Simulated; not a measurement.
**Supercells of rutile SnO2, size series (96 atoms): plane waves and support functions**

How do plane waves and support functions scale when rutile SnO2, size series (96 atoms) is repeated?

Calculated with an electronic-structure code; Kohn-Sham DFT, revPBE, PAW (set soft_2), plane waves.

## Step 1: Set-up

The cell holds 96 atoms: 32 Sn and 64 O. Its edges and angles: a = 9.474 Å, b = 9.474 Å, c = 12.744 Å, α = 90.0°, β = 90.0°, γ = 90.0°. It derives from SnO2 (rutile), repeated 2×2×4. Rutile SnO2 (cell 4.737, 4.737, 3.186, 90, 90, 90), 2 x 2 x 4 conventional cells; ideal positions.

## Step 2: Plane waves, typed cell on a dense mesh

The typed cell on a k-mesh is the yardstick: it samples like Γ on the cell repeated as often as the mesh has points along each axis. Its own convergence isn't tested.

File input.yaml:

```yaml
crystal:
  lattice:
    - [9.474, 0.0, 0.0]
    - [0.0, 9.474, 0.0]
    - [0.0, 0.0, 12.744]
  atoms:
    - { symbol: Sn, position: [0.0, 0.0, 0.0] }
    - { symbol: Sn, position: [0.25, 0.25, 0.125] }
    - { symbol: O, position: [0.1535, 0.1535, 0.0] }
    - { symbol: O, position: [0.3465, 0.3465, 0.0] }
    - { symbol: O, position: [0.0965, 0.4035, 0.125] }
    - { symbol: O, position: [0.4035, 0.0965, 0.125] }
    - { symbol: Sn, position: [0.0, 0.0, 0.25] }
    - { symbol: Sn, position: [0.25, 0.25, 0.375] }
    - { symbol: O, position: [0.1535, 0.1535, 0.25] }
    - { symbol: O, position: [0.3465, 0.3465, 0.25] }
    - { symbol: O, position: [0.0965, 0.4035, 0.375] }
    - { symbol: O, position: [0.4035, 0.0965, 0.375] }
    - { symbol: Sn, position: [0.0, 0.0, 0.5] }
    - { symbol: Sn, position: [0.25, 0.25, 0.625] }
    - { symbol: O, position: [0.1535, 0.1535, 0.5] }
    - { symbol: O, position: [0.3465, 0.3465, 0.5] }
    - { symbol: O, position: [0.0965, 0.4035, 0.625] }
    - { symbol: O, position: [0.4035, 0.0965, 0.625] }
    - { symbol: Sn, position: [0.0, 0.0, 0.75] }
    - { symbol: Sn, position: [0.25, 0.25, 0.875] }
    - { symbol: O, position: [0.1535, 0.1535, 0.75] }
    - { symbol: O, position: [0.3465, 0.3465, 0.75] }
    - { symbol: O, position: [0.0965, 0.4035, 0.875] }
    - { symbol: O, position: [0.4035, 0.0965, 0.875] }
    - { symbol: Sn, position: [0.0, 0.5, 0.0] }
    - { symbol: Sn, position: [0.25, 0.75, 0.125] }
    - { symbol: O, position: [0.1535, 0.6535, 0.0] }
    - { symbol: O, position: [0.3465, 0.8465, 0.0] }
    - { symbol: O, position: [0.0965, 0.9035, 0.125] }
    - { symbol: O, position: [0.4035, 0.5965, 0.125] }
    - { symbol: Sn, position: [0.0, 0.5, 0.25] }
    - { symbol: Sn, position: [0.25, 0.75, 0.375] }
    - { symbol: O, position: [0.1535, 0.6535, 0.25] }
    - { symbol: O, position: [0.3465, 0.8465, 0.25] }
    - { symbol: O, position: [0.0965, 0.9035, 0.375] }
    - { symbol: O, position: [0.4035, 0.5965, 0.375] }
    - { symbol: Sn, position: [0.0, 0.5, 0.5] }
    - { symbol: Sn, position: [0.25, 0.75, 0.625] }
    - { symbol: O, position: [0.1535, 0.6535, 0.5] }
    - { symbol: O, position: [0.3465, 0.8465, 0.5] }
    - { symbol: O, position: [0.0965, 0.9035, 0.625] }
    - { symbol: O, position: [0.4035, 0.5965, 0.625] }
    - { symbol: Sn, position: [0.0, 0.5, 0.75] }
    - { symbol: Sn, position: [0.25, 0.75, 0.875] }
    - { symbol: O, position: [0.1535, 0.6535, 0.75] }
    - { symbol: O, position: [0.3465, 0.8465, 0.75] }
    - { symbol: O, position: [0.0965, 0.9035, 0.875] }
    - { symbol: O, position: [0.4035, 0.5965, 0.875] }
    - { symbol: Sn, position: [0.5, 0.0, 0.0] }
    - { symbol: Sn, position: [0.75, 0.25, 0.125] }
    - { symbol: O, position: [0.6535, 0.1535, 0.0] }
    - { symbol: O, position: [0.8465, 0.3465, 0.0] }
    - { symbol: O, position: [0.5965, 0.4035, 0.125] }
    - { symbol: O, position: [0.9035, 0.0965, 0.125] }
    - { symbol: Sn, position: [0.5, 0.0, 0.25] }
    - { symbol: Sn, position: [0.75, 0.25, 0.375] }
    - { symbol: O, position: [0.6535, 0.1535, 0.25] }
    - { symbol: O, position: [0.8465, 0.3465, 0.25] }
    - { symbol: O, position: [0.5965, 0.4035, 0.375] }
    - { symbol: O, position: [0.9035, 0.0965, 0.375] }
    - { symbol: Sn, position: [0.5, 0.0, 0.5] }
    - { symbol: Sn, position: [0.75, 0.25, 0.625] }
    - { symbol: O, position: [0.6535, 0.1535, 0.5] }
    - { symbol: O, position: [0.8465, 0.3465, 0.5] }
    - { symbol: O, position: [0.5965, 0.4035, 0.625] }
    - { symbol: O, position: [0.9035, 0.0965, 0.625] }
    - { symbol: Sn, position: [0.5, 0.0, 0.75] }
    - { symbol: Sn, position: [0.75, 0.25, 0.875] }
    - { symbol: O, position: [0.6535, 0.1535, 0.75] }
    - { symbol: O, position: [0.8465, 0.3465, 0.75] }
    - { symbol: O, position: [0.5965, 0.4035, 0.875] }
    - { symbol: O, position: [0.9035, 0.0965, 0.875] }
    - { symbol: Sn, position: [0.5, 0.5, 0.0] }
    - { symbol: Sn, position: [0.75, 0.75, 0.125] }
    - { symbol: O, position: [0.6535, 0.6535, 0.0] }
    - { symbol: O, position: [0.8465, 0.8465, 0.0] }
    - { symbol: O, position: [0.5965, 0.9035, 0.125] }
    - { symbol: O, position: [0.9035, 0.5965, 0.125] }
    [... 12 atom lines left out ...]
    - { symbol: Sn, position: [0.5, 0.5, 0.75] }
    - { symbol: Sn, position: [0.75, 0.75, 0.875] }
    - { symbol: O, position: [0.6535, 0.6535, 0.75] }
    - { symbol: O, position: [0.8465, 0.8465, 0.75] }
    - { symbol: O, position: [0.5965, 0.9035, 0.875] }
    - { symbol: O, position: [0.9035, 0.5965, 0.875] }
kpoints:
  mp_grid: { grid: [3, 3, 2] }
hamiltonian:
  xc: revpbe
scf:
  occupations: { method: fermi_dirac, width: 0.05 }
output:
  forces: true
  stress: true
  populations: true
  dos:
    method: { smearing: { sigma: 0.08 } }
    de: 0.1
    projected: { site_lists: { O: [O], Sn: [Sn] } }
  eigenvalues: true
```

Command:

```bash
$ dft run input.yaml --threads 32 --pin off --max-ram 143360MiB --backend cuda --events-out ev --progress --plain --runs-dir out
```

Numbers of over 12 decimals in the logs are rounded to 6 here.

Output:

```text
Engine: dft, aarch64-unknown-linux-gnu
Pseudopotentials: kind: paw
Pseudopotential: Sn, paw, valence charge 14, recommended cutoff 420 eV (normal), Sn.paw
Pseudopotential: O, paw, valence charge 6, recommended cutoff 420 eV (normal), O.paw
Functional definition: revPBE
  parameter kappa = 1.245
  parameter beta = 0.066725
  exchange = pbe_x(kappa = kappa, mu = beta*pi^2/3)
  correlation = pbe_c(beta = beta)
device memory: the entry about to start is reckoned to put 28.5 GiB on a device that reports 182.5 GiB free
GPU FFT provider: cuFFT
GPU libraries: cuBLAS 13.8.1, cuFFT 12.4.0, cuSOLVER 12.3.2
GPU matrix products: emulated (plane waves: as basis.precision tells), large ones in fixed point in workspaces of 1.00 GiB
Crystal: 96 atoms, lattice volume = 1143.859 Å³
Basis set: ecut = 420 eV, 22419 PW (Γ), exchange–correlation on 128×128×180 points (8 copies of the dense FFT grid, shifted against one another)
Bands: 512, of which v1, the nominal top of the filled ones, is band 416 counted from 1 (415 counted from 0)
Symmetry: 256 space group operations
Space group: P42/mnm (ITA 136), of the structure as read, at distance tolerance 1.0e-4 Å
k-points: 6 of 18
Non-local potential: Sn, projectors of the file, l = 0: 2, l = 1: 2, l = 2: 2, l = 3: 2
Non-local potential: O, projectors of the file, l = 0: 2, l = 1: 2, l = 2: 1
PAW form: soft (Blöchl's): semilocal exchange-correlation on the pseudo side does not see the compensation charge
PAW frozen core: Sn, regenerated for the run's functional, and the local potential with it (the file was generated under x = pbe(κ = 0.804, μ = 0.219515), c = pbe(β = 0.066725))
PAW frozen core: O, regenerated for the run's functional, and the local potential with it (the file was generated under x = pbe(κ = 0.804, μ = 0.219515), c = pbe(β = 0.066725))
PAW one-centre angular grid: Sn, 590 points (default); XC on 64 Gauss nodes
PAW one-centre angular grid: O, 110 points (default); XC on 64 Gauss nodes
Initial density: superposition of atomic densities (neutral atoms: chi_scale 0, normalization atom), corrected by the library's trained network
Initial wavefunctions: pseudopotential atomic-orbital guess
GPU buffer pool allocated for 368640 grid points (all kernels)
GPU transforms: local potential and band sums: pruned to the plane-wave sphere, on 64×64×90
Functional: x = revpbe(κ = 1.245, μ = 0.219515), c = pbe(β = 0.066725)
SCF iter   1: F=—  HF=-229358.358518 eV  |F-HF|=—  |Δ(HF+E_count)|=         —  Δρ=3.14e-3  dr2=7.55e-2  ethr=1.77e-3  ⟨swp⟩=5.0  Hψ=11869  notcnv=0  defer=249
preconditioner: auto → Resta (q_TF=auto, 2.587 Å⁻¹)  ε∞=3.5  [insulator: Δε(μ)=1.370 eV  Ē_g=19.876 eV  σ=0.050 eV  W_gap=1.00  n_scr=350 (ndim 8)  ℏωp=31.7 eV  f_vac=0.027  D(μ)=0.00/eV (n_scr^D=0)  ε∞_Penn≈3.5]
SCF iter   2: F=—  HF=-229358.361188 eV  |F-HF|=—  |Δ(HF+E_count)|=   2.67e-3  Δρ=1.45e-3  dr2=1.26e-2  ethr=9.08e-6  ⟨swp⟩=2.2  Hψ=5805  notcnv=0  defer=491
SCF iter   3: F=—  HF=-229358.369892 eV  |F-HF|=—  |Δ(HF+E_count)|=   8.70e-3  Δρ=3.84e-4  dr2=1.24e-3  ethr=1.51e-6  ⟨swp⟩=2.0  Hψ=5034  notcnv=0  defer=491
SCF iter   4: F=—  HF=-229358.366761 eV  |F-HF|=—  |Δ(HF+E_count)|=   3.13e-3  Δρ=8.67e-5  dr2=7.93e-5  ethr=1.50e-7  ⟨swp⟩=2.0  Hψ=3962  notcnv=0  defer=491
SCF iter   5: F=—  HF=-229358.370215 eV  |F-HF|=—  |Δ(HF+E_count)|=   3.45e-3  Δρ=3.75e-5  dr2=1.63e-5  ethr=9.53e-9  ⟨swp⟩=2.0  Hψ=4074  notcnv=0  defer=491
SCF iter   6: F=—  HF=-229358.370232 eV  |F-HF|=—  |Δ(HF+E_count)|=   1.70e-5  Δρ=5.95e-6  dr2=3.37e-7  ethr=1.96e-9  ⟨swp⟩=3.0  Hψ=5034  notcnv=0  defer=491
SCF iter   7: F=-229358.370232 eV  HF=-229358.370232 eV  |F-HF|=8.53e-9  |Δ(HF+E_count)|=   4.56e-7  Δρ=1.35e-6  dr2=1.81e-8  ethr=1.20e-11  ⟨swp⟩=14.3  Hψ=15850  notcnv=0
SCF 1 converged in 7 iterations: F = -229358.370232 eV  dr2 = 1.81e-8
  greatest PAW one-centre occupation: 0.996 electrons in one spin orbital (limit 2), on the Sn atom at site 91 (counted from 0), in its partial waves of l = 2
SCF converged after 7 iterations
Free energy (F): -229358.370232 eV
Harris-Foulkes:  -229358.370232 eV  (|F-HF|=8.53e-9)
Internal energy: -229358.370232 eV  (E = F + TS)
E sigma→0 (E₀):  -229358.370232 eV
Entropy (-TS):   -0.000000 eV (-0.000 meV/atom)
Fermi energy:    10.328287 eV
--- Per-component energies (eV) ---
  E_band       = -1748.767357
  E_kinetic    = 17383.460944
  E_local      = -45738.070970  (includes V_loc(G=0)·N_el)
  E_nonlocal   = 2102.737911
  E_hartree    = 23887.817827
  E_xc         = -16912.320049
  E_vxc        = -9020.069191  (∫ρ·V_xc dr)
  E_paw        = -143140.343779  (= ΣΔE_a)
  E_vpaw       = -14252.630711  (= ΣTr[D̂ρ^β])
  E_aug_tail   = 0.159121  (compensation charges beyond the density's cutoff)
  E_ewald      = -66941.429494
  E_core_change = -0.381742  (= ΣΔE_core)
  E_smearing   = -0.000000  (= −TS)
  E_closure    = 0.000000  (closes the sum)
  Σ components = -229358.370232   (vs F -229358.370232, Δ=0.00e0)
--- Forces (eV/Å), atoms counted from 1 ---
[... 96 lines of forces left out ...]
  max |Σ_I F_I| component: 7.77e-16 eV/Å
--- Stress (GPa, compression-positive) ---
       13.283833      -0.000000       0.000000
        0.000000      13.283833       0.000000
       -0.000000       0.000000      16.370321
  P = ⅓ Tr σ = 14.3127 GPa (143.127 kbar)
--- Band table (eV; the first three rows and the last of 6) ---
--- Löwdin populations: 96 sites ---
  site symbol       q [e]
[... 96 lines, one an atom, left out ...]
  spilling = 0.005092 (of n_electrons = 832.000000)
```

Wall time 2.8 s (1 × NVIDIA GB200 with 32 threads of Arm Neoverse V2, shared host); peak memory 2.5 GiB; 12 s of CPU time.

That memory is the host's; the program planned up to 28.5 GiB on the GPU. Forces of this run were stored rounded, and per-atom blocks of the log weren't kept.

Read from the output:

| Quantity | Value |
| --- | --- |
| free energy | -229358.3702 eV |
| free energy per atom | -2389.1497 eV/atom |
| SCF cycles | 7 |
| pressure | 14.31 GPa |
| r.m.s. force component | 0.1337 eV/Å |
| longest force | 0.2835 eV/Å |
| Fermi energy | 10.33 eV |
| gap (highest filled to lowest empty level) | 1.352 eV |
| spilling of the projection | 0.005092 |

The r.m.s. force component of 0.13 eV/Å sets the scale for the differences below.

## Step 3: Plane waves, 96 atoms

The typed cell is solved at Γ alone, the coarsest sampling of the series.

input.yaml, the sections that differ from step 2:

```yaml
kpoints:
  mp_grid: { grid: [1, 1, 1] }
output:
  forces: true
  eigenvalues: true
# crystal, hamiltonian, scf: as in step 2
```

The job ended after 1.6 s (1 × NVIDIA GB200 with 32 threads; peak memory 1.2 GiB).

That memory is the host's; the program planned up to 4.4 GiB on the GPU.

It converged in 7 SCF cycles; the log is left out.

The energy lies 5.92 meV/atom above the dense-mesh reference.

## Step 4: Support functions, 96 atoms

The typed cell is solved at Γ alone, now in support functions.

This step: Kohn-Sham DFT, revPBE, PAW (set soft_2), localised support functions (medium).

Changes to input.yaml since step 3:

```diff
@@ -13,2 +13,4 @@
   occupations: { method: fermi_dirac, width: 0.05 }
+  eigensolver: { kind: { support_functions: { accuracy: medium } } }
+  max_iter: 150
 output:
```

Output:

```text
Warning: scf.eigensolver.kind.support_functions: disabling space-group detection — the functions' gradient is summed over unrotated k-points, so no spatial operation reduces the k-mesh or symmetrises the density; time reversal is kept, so that k and −k are solved as one point where they differ and the mesh holds both, and exact exchange and, on two spinor components, a DFT+U term hold to it where the run has them: [...]
Warning: basis.ecutwfc = 464 eV, auto-derived: no grid that the accuracy of the support functions lays serves the files at the lower one that their records recommend; a deck with other species or settings can derive another value
settings of this run that can trade accuracy for cost: scf.eigensolver.kind.support_functions [...]
[...]
GPU FFT provider: cuFFT
GPU libraries: cuBLAS 13.8.1, cuFFT 12.4.0, cuSOLVER 12.3.2
[...]
Crystal: 96 atoms, lattice volume = 1143.859 Å³
Basis set: ecut = 464 eV, 25929 PW (Γ), exchange–correlation on 144×144×180 points (8 copies of the dense FFT grid, shifted against one another)
Bands: 500, of which v1, the nominal top of the filled ones, is band 416 counted from 1 (415 counted from 0)
Symmetry: 1 space group operations
k-points: 1
[...]
GPU buffer pool allocated for 466560 grid points (all kernels)
Eigensolver: Support functions (medium, 54×54×72 points, laid for a spacing of at most 0.183426 Å, radius 3.565469 Å, 1 species' potentials softened for the grid, 2 wholly corrected for its errors in the mean over positions, 2 with the egg-box correction, energy correction by stochastic trace)
[...]
SCF iter   1: F=—  HF=-229248.427137 eV  |F-HF|=—  |Δ(HF+E_count)|=         —  Δρ=1.14e-1  dr2=9.60e1  ethr=1.00e-1
[...]
SCF iter  10: F=—  HF=-229358.402037 eV  |F-HF|=—  |Δ(HF+E_count)|=   4.36e-3  Δρ=3.98e-5  dr2=1.09e-5  ethr=4.85e-9  κ⁻¹=4.5e-7(r=7)
SCF iter  11: F=-229358.405408 eV  HF=-229358.405407 eV  |F-HF|=2.14e-7  |Δ(HF+E_count)|=   3.37e-3  Δρ=9.33e-6  dr2=1.09e-6  ethr=1.30e-9
SCF 1 converged in 11 iterations: F = -229358.444206 eV  dr2 = 1.09e-6
[...]
SCF converged after 11 iterations
Stability not checked: this state was not tested for a lower state beside it, because the mixer in use, unlike msr1, does not test its closes by its own steps (another_mixer; see scf.mixing.algorithm and scf.lower_state_search)
Free energy (F): -229358.444206 eV
[...]
Internal energy: -229358.444202 eV  (E = F + TS)
E sigma→0 (E₀):  -229358.444204 eV
Entropy (-TS):   -0.000004 eV (-0.000 meV/atom)
Fermi energy:    10.322724 eV
[...]
Σ components = -229358.444206   (vs F -229358.444206, Δ=0.00e0)
--- Forces (eV/Å), atoms counted from 1 ---
[... 96 lines of forces left out ...]
  max |Σ_I F_I| component: 4.89e-3 eV/Å
--- Band table (eV) ---
[... left out ...]
```

The job ended after 3.2 s (1 × NVIDIA GB200 with 32 threads; peak memory 1.2 GiB).

That memory is the host's; the program planned up to 3.7 GiB on the GPU.

The program notes that the band table was not solved further than the SCF left it and it switched symmetry off.

The energy lies 0.771 meV/atom below the dense-mesh reference, and 6.7 meV/atom below plane waves of the same size, an offset between the two bases that leaves the sampling error alike.

## Step 5: Plane waves, 384 atoms

The cell is repeated and solved at Γ in plane waves, whose cost grows towards the cube of the size.

This step: Kohn-Sham DFT, revPBE, PAW (set soft_2), plane waves.

input.yaml, the sections that differ from step 4:

```yaml
crystal:
  lattice:
    - [9.474, 0.0, 0.0]
    - [0.0, 9.474, 0.0]
    - [0.0, 0.0, 12.744]
  atoms:
    [... the 96 atom lines of step 2 ...]
  supercell: [2, 2, 1]
scf:
  occupations: { method: fermi_dirac, width: 0.05 }
# kpoints, hamiltonian, output: as in step 4
```

Elapsed: 3.6 s, on 1 × NVIDIA GB200 with 32 threads; peak memory 1.7 GiB.

That memory is the host's; the program planned up to 21.4 GiB on the GPU.

The program repeats the typed cell 2×2×1 times, 384 atoms in all; totals in the log are those of the whole repeated cell, and force differences are taken after averaging over the copies of each atom.

It converged in 7 SCF cycles; the log is left out.

The energy lies 1.60 meV/atom above the dense-mesh reference.

## Step 6: Support functions, 384 atoms

The repeated cell is solved at Γ in support functions.

This step: Kohn-Sham DFT, revPBE, PAW (set soft_2), localised support functions (medium).

Changes to input.yaml since step 5:

```diff
@@ -14,2 +14,4 @@
   occupations: { method: fermi_dirac, width: 0.05 }
+  eigensolver: { kind: { support_functions: { accuracy: medium } } }
+  max_iter: 150
 output:
```

The job ended after 8.1 s (1 × NVIDIA GB200 with 32 threads; peak memory 1.8 GiB).

That memory is the host's; the program planned up to 10.3 GiB on the GPU.

The program repeats the typed cell 2×2×1 times, 384 atoms in all; totals in the log are those of the whole repeated cell, and force differences are taken after averaging over the copies of each atom.

Notices of the run: band edge not converged.

It converged in 11 SCF cycles; the log is left out.

The energy lies 5.36 meV/atom below the dense-mesh reference, and 7.0 meV/atom below plane waves of the same size, an offset between the two bases that leaves the sampling error alike.

## Step 7: Plane waves, 768 atoms

The cell is repeated and solved at Γ in plane waves, whose cost grows towards the cube of the size.

This step: Kohn-Sham DFT, revPBE, PAW (set soft_2), plane waves.

input.yaml, the sections that differ from step 6:

```yaml
crystal:
  lattice:
    - [9.474, 0.0, 0.0]
    - [0.0, 9.474, 0.0]
    - [0.0, 0.0, 12.744]
  atoms:
    [... the 96 atom lines of step 2 ...]
  supercell: [2, 2, 2]
scf:
  occupations: { method: fermi_dirac, width: 0.05 }
# kpoints, hamiltonian, output: as in step 6
```

The job ended after 12 s (1 × NVIDIA GB200 with 32 threads; peak memory 2.5 GiB).

That memory is the host's; the program planned up to 74 GiB on the GPU.

The program repeats the typed cell 2×2×2 times, 768 atoms in all; totals in the log are those of the whole repeated cell, and force differences are taken after averaging over the copies of each atom.

It converged in 8 SCF cycles; the log is left out.

The energy lies 0.0622 meV/atom above the dense-mesh reference.

## Step 8: Support functions, 768 atoms

The repeated cell is solved at Γ in support functions.

This step: Kohn-Sham DFT, revPBE, PAW (set soft_2), localised support functions (medium).

Changes to input.yaml since step 7:

```diff
@@ -14,2 +14,4 @@
   occupations: { method: fermi_dirac, width: 0.05 }
+  eigensolver: { kind: { support_functions: { accuracy: medium } } }
+  max_iter: 150
 output:
```

Run time: 17 s. Hardware: 1 × NVIDIA GB200 with 32 threads; peak memory 2.9 GiB.

That memory is the host's; the program planned up to 19.1 GiB on the GPU.

The program repeats the typed cell 2×2×2 times, 768 atoms in all; totals in the log are those of the whole repeated cell, and force differences are taken after averaging over the copies of each atom.

It converged in 12 SCF cycles; the log is left out.

The energy lies 6.85 meV/atom below the dense-mesh reference, and 6.9 meV/atom below plane waves of the same size, an offset between the two bases that leaves the sampling error alike.

[end of part 1 of 2]

[Logs are printed without paths, hosts, clocks, repeated set-up lines and the standing remarks that a program may print on its own settings, such as how far it seeks lower states.]

[Hosts, paths, dates, database ids (printed as entryN), source tags and the programs' standing remarks are cut or masked in the printed files.]
